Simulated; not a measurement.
## MoS2/WS2 (heterobilayer): band edges against the vacuum level

How far do hybrids and GW move each band edge of MoS2/WS2 (heterobilayer) on an absolute scale?

Calculated with an electronic-structure code; density functionals and G0W0, plane waves, PAW, Coulomb interaction cut off across the vacuum.

**1. The starting structure**

The cell holds 6 atoms: 1 Mo, 4 S and 1 W. Its edges and angles: a = 3.119 Å, b = 3.119 Å, c = 41.100 Å, α = 90.0°, β = 90.0°, γ = 120.0°. Regions: layer 1 (MoS2), 3 atoms (1 Mo and 2 S); layer 2 (WS2), 3 atoms (1 W and 2 S). Vacuum lies along c.

The structure was relaxed with PBEsol-D3(BJ). The runs that relaxed it are not among those shown. Spin-orbit coupling is left out unless a step names it. The default PAW set here is soft_1. Its files were made with PBE; for other functionals the partial waves and projectors stay those of PBE. The Coulomb interaction is cut off across the vacuum.

**2. PBEsol, 9×9×1 mesh**

Levels along a band path, at the cheap level, show where the edges lie and whether the meshes to come will hold them.

This step: DFT, PBEsol, plane waves, PAW.

Input file input.yaml:

```yaml
crystal:
  lattice:
    - [3.1191152314, 0.0, 0.0]
    - [-1.5595576157, 2.7012330277, 0.0]
    - [0.0, 0.0, 41.1]
  atoms:
    - { symbol: Mo, position: [0.3333333333, 0.6666666667, 0.4289241179] }
    - { symbol: S, position: [0.6666666667, 0.3333333333, 0.4668383711] }
    - { symbol: S, position: [0.6666666667, 0.3333333333, 0.3908891087] }
    - { symbol: W, position: [0.6666666667, 0.3333333333, 0.5708371554] }
    - { symbol: S, position: [0.0, 0.0, 0.6091108913] }
    - { symbol: S, position: [0.0, 0.0, 0.5325929808] }
  periodic: [true, true, false]
kpoints:
  mp_grid: { grid: [9, 9, 1] }
  band_path:
    path:
      - [0, 0, 0]
      - [0.5, 0, 0]
      - [0.3333333333333, 0.3333333333333, 0]
      - [0, 0, 0]
    npoints: 10
hamiltonian:
  xc: pbesol
  pseudopotentials: { kind: paw, paw: { folder: "./paw" } }
scf:
  occupations: { method: fermi_dirac, width: 0.02 }
  n_extra_bands: 6
output:
  eigenvalues: true
  write_density: true
  write_potential: true
  elf: true
  volumetric_format: npy
```

Launch:

```bash
$ dft run input.yaml --threads 3 --pin off --max-ram 92160MiB --backend cuda --events-out ev --progress --plain --runs-dir out --devices 1 --max-vram 13GiB
```

Numbers of over 12 decimals in the logs are rounded to 6 here.

Output:

```text
Warning: <dir> the record states the generating functional pbe (its physics header spells it `PBE`), which answers neither for hamiltonian.xc's functional nor for the pbesol family's — results may be inconsistent (PPs are generated against a specific XC)
Warning: <dir> the record states the generating functional pbe (its physics header spells it `PBE`), which answers neither for hamiltonian.xc's functional nor for the pbesol family's — results may be inconsistent (PPs are generated against a specific XC)
Warning: <dir> the record states the generating functional pbe (its physics header spells it `PBE`), which answers neither for hamiltonian.xc's functional nor for the pbesol family's — results may be inconsistent (PPs are generated against a specific XC)
scf.n_extra_bands = 6 over 26 filled bands (N_el = 52.0): the run solves 32 bands
GPUs: using 1 of 1 available (devices: 1).
Engine: dft, x86_64-unknown-linux-gnu
Pseudopotentials: kind: paw
Pseudopotential: Mo, paw, valence charge 14, recommended cutoff 420 eV (normal), <dir>
Pseudopotential: S, paw, valence charge 6, recommended cutoff 420 eV (normal), <dir>
Pseudopotential: W, paw, valence charge 14, recommended cutoff 420 eV (normal), <dir>
Functional definition: PBEsol
  exchange = pbesol_x
  correlation = pbesol_c
device memory: the entry about to start is reckoned to put 3.0 GiB on a device that reports 34.4 GiB free (of which the cap on the GPU budget leaves the run 13.0 GiB)
GPU FFT provider: cuFFT
GPU libraries: cuBLAS 13.8.2, cuFFT 12.4.0, cuSOLVER 12.3.4
Crystal: 6 atoms, lattice volume = 346.286 Å³
Basis set: ecut = 420 eV, 6713 PW (Γ)
Bands: 32, of which v1, the nominal top of the filled ones, is band 26 counted from 1 (25 counted from 0)
Symmetry: 6 space group operations
Space group: P3m1 (ITA 156), of the structure as read, at distance tolerance 7.0e-5 Å
k-points: 12 of 81 (time reversal used)
Non-local potential: Mo, projectors of the file, l = 0: 3, l = 1: 2, l = 2: 2, l = 3: 1
Non-local potential: S, projectors of the file, l = 0: 2, l = 1: 2, l = 2: 1
Non-local potential: W, projectors of the file, l = 0: 3, l = 1: 2, l = 2: 2, l = 3: 1
PAW form: soft (Blöchl's): semilocal exchange-correlation on the pseudo side does not see the compensation charge
PAW frozen core: Mo, regenerated for the run's functional, and the local potential with it (the file was generated under x = pbe(κ = 0.804, μ = 0.219515), c = pbe(β = 0.066725))
PAW frozen core: S, regenerated for the run's functional, and the local potential with it (the file was generated under x = pbe(κ = 0.804, μ = 0.219515), c = pbe(β = 0.066725))
PAW frozen core: W, regenerated for the run's functional, and the local potential with it (the file was generated under x = pbe(κ = 0.804, μ = 0.219515), c = pbe(β = 0.066725))
PAW one-centre angular grid: Mo, 590 points (default); XC on 64 Gauss nodes
PAW one-centre angular grid: S, 110 points (default); XC on 64 Gauss nodes
PAW one-centre angular grid: W, 590 points (default); XC on 64 Gauss nodes
Initial wavefunctions: pseudopotential atomic-orbital guess
GPU buffer pool allocated for 165888 grid points (all kernels)
GPU transforms: local potential and band sums: pruned to the plane-wave sphere, on 24×24×288
Functional: x = pbesol(κ = 0.804, μ = 0.123457), c = pbesol(β = 0.046)
SCF iter   1: F=—  HF=-18702.009227 eV  |F-HF|=—  |Δ(HF+E_count)|=         —  Δρ=3.76e-2  dr2=6.76e0  ethr=3.10e-3  ⟨swp⟩=19.5  Hψ=3583  notcnv=0
preconditioner: auto → Resta (q_TF=auto, 1.989 Å⁻¹)  ε∞=2.9  [insulator: Δε(μ)=0.963 eV  Ē_g=8.798 eV  σ=0.020 eV  W_gap=1.00  n_scr=26 (ndim 8)  ℏωp=12.0 eV  f_vac=0.689  D(μ)=0.00/eV (n_scr^D=0)  ε∞_Penn≈2.9  vacuum switching on, ρ_ref=5.6e-3 e/Å³]
SCF iter   2: F=—  HF=-18700.816011 eV  |F-HF|=—  |Δ(HF+E_count)|=    1.19e0  Δρ=2.06e-2  dr2=4.20e0  ethr=3.10e-3  ⟨swp⟩=4.6  Hψ=1111  notcnv=0  defer=12
preconditioner: auto → LDOS  [insulator: Δε(μ)=0.077 eV  Ē_g=8.103 eV  σ=0.020 eV  W_gap=0.73  n_scr=26 (ndim 8)  ℏωp=12.0 eV  f_vac=0.689  D(μ)=0.38/eV (n_scr^D=4)  ε∞_Penn≈3.2  β→1.0]
SCF iter   3: F=—  HF=-18700.589217 eV  |F-HF|=—  |Δ(HF+E_count)|=   2.27e-1  Δρ=1.22e-2  dr2=2.46e0  ethr=3.10e-3  ⟨swp⟩=5.2  Hψ=1113  notcnv=0  defer=12
SCF iter   4: F=—  HF=-18700.404772 eV  |F-HF|=—  |Δ(HF+E_count)|=   1.84e-1  Δρ=7.93e-3  dr2=2.18e0  ethr=3.10e-3  ⟨swp⟩=4.1  Hψ=714  notcnv=0  defer=12
SCF iter   5: F=—  HF=-18700.209316 eV  |F-HF|=—  |Δ(HF+E_count)|=   1.95e-1  Δρ=3.25e-3  dr2=9.37e-2  ethr=3.10e-3  ⟨swp⟩=3.9  Hψ=649  notcnv=0
SCF iter   6: F=—  HF=-18700.237374 eV  |F-HF|=—  |Δ(HF+E_count)|=   2.81e-2  Δρ=3.10e-3  dr2=1.91e-1  ethr=1.80e-4  ⟨swp⟩=4.6  Hψ=973  notcnv=0  defer=24
SCF iter   7: F=—  HF=-18700.221883 eV  |F-HF|=—  |Δ(HF+E_count)|=   1.55e-2  Δρ=1.57e-3  dr2=5.50e-2  ethr=1.80e-4  ⟨swp⟩=5.3  Hψ=1271  notcnv=0
SCF iter   8: F=—  HF=-18700.215844 eV  |F-HF|=—  |Δ(HF+E_count)|=   6.04e-3  Δρ=8.08e-4  dr2=9.01e-3  ethr=1.06e-4  ⟨swp⟩=4.3  Hψ=748  notcnv=0
SCF iter   9: F=—  HF=-18700.214525 eV  |F-HF|=—  |Δ(HF+E_count)|=   1.32e-3  Δρ=2.53e-4  dr2=3.39e-4  ethr=1.73e-5  ⟨swp⟩=3.4  Hψ=863  notcnv=0
SCF iter  10: F=—  HF=-18700.214525 eV  |F-HF|=—  |Δ(HF+E_count)|=   1.61e-7  Δρ=1.04e-4  dr2=4.29e-5  ethr=6.52e-7  ⟨swp⟩=3.2  Hψ=872  notcnv=0
SCF iter  11: F=—  HF=-18700.214847 eV  |F-HF|=—  |Δ(HF+E_count)|=   3.22e-4  Δρ=3.06e-5  dr2=8.95e-6  ethr=8.25e-8  ⟨swp⟩=3.4  Hψ=867  notcnv=0
SCF iter  12: F=—  HF=-18700.214846 eV  |F-HF|=—  |Δ(HF+E_count)|=   1.19e-6  Δρ=1.14e-5  dr2=1.42e-6  ethr=1.72e-8  ⟨swp⟩=3.1  Hψ=758  notcnv=0
SCF iter  13: F=—  HF=-18700.214846 eV  |F-HF|=—  |Δ(HF+E_count)|=   2.36e-8  Δρ=6.58e-6  dr2=5.46e-7  ethr=2.73e-9  ⟨swp⟩=3.2  Hψ=766  notcnv=0
SCF iter  14: F=-18700.214846 eV  HF=-18700.214846 eV  |F-HF|=5.24e-8  |Δ(HF+E_count)|=   4.29e-8  Δρ=2.84e-6  dr2=6.94e-8  ethr=1.92e-10  ⟨swp⟩=5.7  Hψ=1676  notcnv=0
SCF 1 converged in 14 iterations: F = -18700.214846 eV  dr2 = 6.94e-8
[...]
device memory: the entry about to start is reckoned to put 3.9 GiB on a device that reports 36.8 GiB free (of which the cap on the GPU budget leaves the run 13.0 GiB)
NSCF: frozen V_eff on 31 k-points
WARN: The output density's exchange-correlation potential varies sharply where the density is thin. Do not read a vacuum level from v_tot or v_xc, or from such a field of the output density. On a cell that repeats whose density bears no net charge and no dipole along the vacuum's axis use v_es (v_loc + v_h of the components); under efield.dipole_correction with no amplitude use v_es + v_field, which holds any externa [...]
SCF converged after 14 iterations
Free energy (F): -18700.214846 eV
Harris-Foulkes:  -18700.214846 eV  (|F-HF|=5.24e-8)
Internal energy: -18700.214846 eV  (E = F + TS)
E sigma→0 (E₀):  -18700.214846 eV
Fermi energy:    -4.608084 eV
--- Per-component energies (eV) ---
  E_band       = -1200.904819
  E_kinetic    = 1273.137546
  E_local      = -196194.909983  (includes V_loc(G=0)·N_el)
  E_nonlocal   = 266.209882
  E_hartree    = 97301.497858
  E_xc         = -796.195794
  E_vxc        = -784.692905  (∫ρ·V_xc dr)
  E_paw        = -13974.558705  (= ΣΔE_a)
  E_vpaw       = -363.672557  (= ΣTr[D̂ρ^β])
  E_aug_tail   = 0.000195  (compensation charges beyond the density's cutoff)
  E_ewald      = 93423.925199
  E_core_change = 0.678955  (= ΣΔE_core)
  E_smearing   = -0.000000  (= −TS)
  E_closure    = 0.000000  (closes the sum)
  Σ components = -18700.214846   (vs F -18700.214846, Δ=0.00e0)
--- Band table (eV; the first three rows and the last of 12) ---
  k-point 0: bands = [... 22 lower, -7.3003, -7.2278, -6.2346, -5.1743, -2.9837, -2.9837, -2.7530, -2.7530, ... 2 higher]
  k-point 1: bands = [... 22 lower, -7.2529, -6.7837, -6.2607, -5.5379, -3.1720, -3.1299, -2.9757, -2.9686, ... 2 higher]
  k-point 2: bands = [... 22 lower, -7.5383, -6.9657, -6.6251, -6.4329, -3.7614, -3.3516, -3.3039, -3.0552, ... 2 higher]
  k-point 11: bands = [... 22 lower, -8.3161, -8.0384, -5.8546, -5.8062, -3.9931, -3.7438, -2.9004, -2.6423, ... 2 higher]
```

Wall time 14 s (1 × NVIDIA H100 80GB HBM3 (shared by 6 runs) with 3 threads of AMD EPYC 7R13 (Zen 3), shared host); peak memory 1 GiB; 6.7 s of CPU time.

The column dr2 measures how far the density is from self-consistency, as an energy; F and HF (Harris–Foulkes) agree once it is small.

This step gave:

```yaml
filled_bands: 26
gap: 1.106 eV
valence_top_at: Γ
conduction_bottom_at: k = (0.167, 0.167, 0.000)
least_direct_gap: 1.813 eV
cell_height: 41.10 Å
thickness_between_outer_atoms: 8.969 Å
ionisation_potential_top_face: 5.090 eV
electron_affinity_top_face: 3.983 eV
```

The gap is indirect, with the least direct gap 0.71 eV higher.

Planar mean of the electrostatic potential energy against height above the sheet's middle:

```csv
height above the sheet's middle (Å),planar mean of the electrostatic potential energy (eV)
-11.0,0.0846
-10.5,0.0846
-10.0,0.0847
-9.5,0.0846
-9.0,0.0845
-8.5,0.0843
-8.0,0.0836
-7.5,0.0800
-7.0,0.0646
-6.5,-0.00855
-6.0,-0.353
-5.5,-2.13
-5.0,-9.64
-4.5,-14.6
-4.0,-13.3
-3.5,-16.2
-3.0,-24.2
-2.5,-19.4
-2.0,-12.5
-1.5,-14.8
-1.0,-12.3
-0.5,-3.73
0.0,-1.43
0.5,-4.09
1.0,-12.7
1.5,-15.0
2.0,-12.8
2.5,-18.4
3.0,-20.9
3.5,-15.8
4.0,-13.6
4.5,-14.8
5.0,-9.79
5.5,-2.29
6.0,-0.520
6.5,-0.177
7.0,-0.105
7.5,-0.0892
8.0,-0.0856
8.5,-0.0850
9.0,-0.0849
9.5,-0.0847
10.0,-0.0846
10.5,-0.0847
11.0,-0.0848
```

**3. HSE06, 9×9×1 mesh**

The screened hybrid is the usual rung above semilocal functionals: a quarter of exact exchange, cut off beyond a few ångström.

This step: DFT, HSE06, plane waves, PAW.

input.yaml, as its differences from that of step 2:

```diff
@@ -17,12 +17,12 @@
     path:
-      - [0, 0, 0]
-      - [0.5, 0, 0]
-      - [0.3333333333333, 0.3333333333333, 0]
-      - [0, 0, 0]
-    npoints: 10
+      - [0.0, 0.0, 0.0]
+      - [0.5, 0.0, 0.0]
+      - [0.3333333333, 0.3333333333, 0.0]
+      - [0.1666666667, 0.1666666667, 0.0]
+    npoints: 1
 hamiltonian:
-  xc: pbesol
+  xc: hse06
   pseudopotentials: { kind: paw, paw: { folder: "./paw" } }
 scf:
-  occupations: { method: fermi_dirac, width: 0.02 }
+  occupations: { method: fixed }
   n_extra_bands: 6
@@ -30,5 +30 @@
   eigenvalues: true
-  write_density: true
-  write_potential: true
-  elf: true
-  volumetric_format: npy
```

Output:

```text
[...]
GPUs: using 1 of 1 available (devices: 1).
[...]
davidson cushion auto → on  (no smearing: the cushion is to keep the highest requested band from converging to the state above it; pin scf.eigensolver.cushion to override)
[...]
GPU FFT provider: cuFFT
GPU libraries: cuBLAS 13.8.2, cuFFT 12.4.0, cuSOLVER 12.3.4
Crystal: 6 atoms, lattice volume = 346.286 Å³
Basis set: ecut = 420 eV, 6713 PW (Γ)
Bands: 32, of which v1, the nominal top of the filled ones, is band 26 counted from 1 (25 counted from 0)
[... 1 set-up line left out ...]
[...]
k-points: 12 of 81 (time reversal used)
[...]
GPU buffer pool allocated for 165888 grid points (all kernels)
[...]
iter 1 solved again at ethr=1.38e-2 eV; its pass at ethr=1.00e-1 eV (dr2=7.18e0 eV) is discarded
[...]
NSCF: frozen V_eff on 4 k-points
hybrid SCF converged: 2 outer / 13 inner (+15 warm-up), last move |dexx| = 1.93e-6 eV, tail = 1.88e-7 eV
Stability not checked: this state was not tested for a lower state beside it, because the functional holds exact exchange (a hybrid, or Hartree-Fock), whose exchange loop this test does not read (fock_operator; see scf.lower_state_search)
Free energy (F): -18960.209276 eV
Frozen-core exchange: fock
[...]
Internal energy: -18960.209276 eV  (E = F + TS)
E sigma→0 (E₀):  -18960.209276 eV
Fermi energy:    -5.551059 eV
[...]
--- Band table (eV; the first three rows and the last of 12) ---
  k-point 0: bands = [... 22 lower, -7.8845, -7.8845, -6.6748, -5.5511, -2.6509, -2.6509, -2.3980, -2.3980, ... 2 higher]
  k-point 1: bands = [... 22 lower, -7.8803, -7.4072, -6.7204, -5.9499, -2.8771, -2.7901, -2.6858, -2.6391, ... 2 higher]
  k-point 2: bands = [... 22 lower, -8.2365, -7.6271, -7.1258, -6.9317, -3.5095, -3.1001, -3.0087, -2.7612, ... 2 higher]
  k-point 11: bands = [... 22 lower, -9.1304, -8.8550, -6.2417, -6.1553, -3.8919, -3.5666, -2.4820, -2.1779, ... 2 higher]
  the weakly bound empty levels are not read free of the cell's end (exact_exchange)
```

Wall time 44 s (1 × NVIDIA H100 80GB HBM3 (shared by 6 runs) with 3 threads); peak memory 1.9 GiB.

This step gave:

- gap: 1.659 eV
- valence top at: Γ
- conduction bottom at: K
- least direct gap: 2.263 eV
- cell height: 41.10 Å
- thickness between outer atoms: 8.969 Å
- ionisation potential (top face): 5.473 eV
- electron affinity (top face): 3.813 eV
- exact-exchange fraction: 0.25

The gap stands +0.55 eV against PBEsol, and the conduction bottom moves to (0.333, 0.333, 0.000).

**4. G0W0@PBEsol, 304 bands, 9×9×1 mesh**

Now the one-shot GW correction: screening in the RPA, then the self-energy of the levels asked for.

This step: G0W0 on PBEsol, plane waves, PAW.

input.yaml, as its differences from that of step 3:

```diff
@@ -15,11 +15,4 @@
   mp_grid: { grid: [9, 9, 1] }
-  band_path:
-    path:
-      - [0.0, 0.0, 0.0]
-      - [0.5, 0.0, 0.0]
-      - [0.3333333333, 0.3333333333, 0.0]
-      - [0.1666666667, 0.1666666667, 0.0]
-    npoints: 1
 hamiltonian:
-  xc: hse06
+  xc: pbesol
   pseudopotentials: { kind: paw, paw: { folder: "./paw" } }
@@ -27,4 +20,7 @@
   occupations: { method: fixed }
-  n_extra_bands: 6
-output:
-  eigenvalues: true
+gw:
+  n_empty_bands: 278
+  ecut_chi: 50
+  qp_bands: [v2, c2]
+  qp_kpoints: band_edges
+  screening: { model: contour_deformation }
```

Output:

```text
[...]
GPUs: using 1 of 1 available (devices: 1).
[...]
GPU FFT provider: cuFFT
GPU libraries: cuBLAS 13.8.2, cuFFT 12.4.0, cuSOLVER 12.3.4
Crystal: 6 atoms, lattice volume = 346.286 Å³
Basis set: ecut = 420 eV, 6713 PW (Γ)
Bands: 32, of which v1, the nominal top of the filled ones, is band 26 counted from 1 (25 counted from 0)
[... 1 set-up line left out ...]
[...]
1    28     -3.1302   -13.7731    -3.8116   -18.5039  0.7458    -2.1893    -2.2110  root
[...]
11    25     -5.8548   -19.2862     0.7223   -18.9477  0.7415    -5.4730    -5.4710  root
    11    26     -5.8068   -18.8160     0.7767   -18.2411  0.7570    -5.6054    -5.6049  root
    11    27     -3.9932   -16.1803    -3.4690   -20.6700  0.7391    -2.9483    -2.9724  root
    11    28     -3.7443   -15.8435    -3.3762   -20.1229  0.7584    -2.8250    -2.8410  root
[key lines of the parts left out:]
SCF converged after 13 iterations
Free energy (F): -18700.214846 eV
Fermi energy:    -5.174678 eV
```

It took 62 s on 1 × NVIDIA H100 80GB HBM3 (shared by 6 runs) with 3 threads; peak memory 1.8 GiB; 58 s of CPU time.

Numbers from this step:

* bands summed: 304
* plane waves in the screening matrix: 269
* G0W0 gap on the mesh: 1.745 eV
* k of the valence top: 0, 0, 0
* k of the conduction bottom: 0.1111, 0.2222, 0
* starting gap on the mesh: 1.181 eV
* least direct G0W0 gap on the computed points: 2.499 eV

The gap on the mesh goes from 1.18 eV to 1.74 eV, a correction of +0.56 eV. Between the two edge states, bare exchange in place of the xc potential would open the gap by 4.93 eV, and correlation takes back 4.38 eV. The start differs from the 1.11 eV found before because this mesh misses an edge.

**5. G0W0@PBEsol, 697 bands, 9×9×1 mesh**

Bands and screening cutoff are moved together, since each hides the error of the other.

input.yaml, as its differences from that of step 4:

```diff
@@ -20,5 +20,6 @@
   occupations: { method: fixed }
+  convergence: { dr2_threshold: 1.0e-10 }
 gw:
-  n_empty_bands: 278
-  ecut_chi: 50
+  n_empty_bands: 671
+  ecut_chi: 90.0
   qp_bands: [v2, c2]
```

Output:

```text
[...]
GPUs: using 1 of 1 available (devices: 1).
[...]
GPU FFT provider: cuFFT
GPU libraries: cuBLAS 13.8.2, cuFFT 12.4.0, cuSOLVER 12.3.4
Crystal: 6 atoms, lattice volume = 346.286 Å³
Basis set: ecut = 420 eV, 6713 PW (Γ)
Bands: 32, of which v1, the nominal top of the filled ones, is band 26 counted from 1 (25 counted from 0)
[... 1 set-up line left out ...]
[...]
1    28     -3.1299   -13.7732    -4.1123   -18.5038  0.7394    -2.5026    -2.5116  root
[...]
11    25     -5.8545   -19.2863     0.4279   -18.9477  0.7356    -5.7653    -5.7651  root
    11    26     -5.8064   -18.8159     0.4875   -18.2411  0.7515    -5.8938    -5.8937  root
    11    27     -3.9930   -16.1803    -3.7769   -20.6701  0.7320    -3.2698    -3.2802  root
    11    28     -3.7439   -15.8434    -3.6895   -20.1229  0.7518    -3.1477    -3.1540  root
[key lines of the parts left out:]
SCF converged after 17 iterations
Free energy (F): -18700.214846 eV
Fermi energy:    -5.174343 eV
```

Run time: 2.4 min. Hardware: 1 × NVIDIA H100 80GB HBM3 (shared by 6 runs) with 3 threads; peak memory 3.2 GiB.

Numbers from this step:

- bands summed: 697
- plane waves in the screening matrix: 717
- G0W0 gap on the mesh: 1.806 eV
- k of the valence top: 0, 0, 0
- k of the conduction bottom: 0.1111, 0.2222, 0
- starting gap on the mesh: 1.181 eV
- least direct G0W0 gap on the computed points: 2.485 eV

Against the run with 9×9×1 mesh, 278 empty bands, screening to 50 eV, the gap moves by +0.06 eV.

**6. Edges on one scale**

Energies in eV below the vacuum level of the top face. Times are wall times on 1 × NVIDIA H100 80GB HBM3 (shared by 6 runs) with 3 threads of AMD EPYC 7R13 (Zen 3), shared host. The host was busy with other work, so they are no guide to cost.

```csv
level,mesh,ionisation potential,electron affinity,difference,time
PBEsol,9×9×1,5.09,3.98,1.11,14 s
HSE06,9×9×1,5.47,3.81,1.66,44 s
"G0W0@PBEsol, 304 bands",9×9×1,4.83,3.09,1.74,62 s
"G0W0@PBEsol, 697 bands",9×9×1,5.16,3.36,1.81,2.4 min
```

**7. What came out**

| Quantity | Value |
| --- | --- |
| PBEsol | IP 5.09 eV, EA 3.98 eV |
| HSE06 | IP 5.47 eV, EA 3.81 eV |
| G0W0@PBEsol, 697 bands (short of the band limit) | IP 5.16 eV, EA 3.36 eV |
| estimated G0W0 limit | IP 5.42 eV, EA 3.56 eV |
| known limits | not at the basis limit; coarse mesh for a sheet; no spin-orbit coupling |

From 304 to 697 bands the ionisation potential grows by +0.33 eV while the gap changes by +0.06 eV. A line in one over the bands estimates limits of 5.42 eV and 3.56 eV. The sheet has a dipole: the vacuum levels of its two faces differ (by 0.17 eV in one of the runs), so the bottom face's values shift. The 9×9×1 mesh misses a band edge: over a band path and the mesh of a run apart the PBEsol gap is 1.11 eV, so the G0W0 gap over the zone may lie about 0.07 eV below its value on the mesh. Absolute G0W0 levels, the valence edge above all, usually converge more slowly with bands than the gap, and all values hold for this one mesh. The mesh in the plane is coarse for a sheet; gap and any exciton binding can still move on denser ones. The many-body steps are scalar-relativistic: spin-orbit coupling is not in them.

[Paths, hosts, dates, memory and timing lines, banners, echoed tables and standing remarks are left out of the program output.]

[Logs are printed without paths, hosts, clocks, repeated set-up lines and the standing remarks that a program may print on its own settings, such as how far it seeks lower states.]

[Runs of the session that timed out or met a known fault of the program may be left out.]

[Cells called generated may have been cut or substituted from an entry of the Crystallography Open Database or the Materials Project.]

[Hosts, paths, dates, database ids (printed as entryN), source tags and the programs' standing remarks are cut or masked in the printed files.]
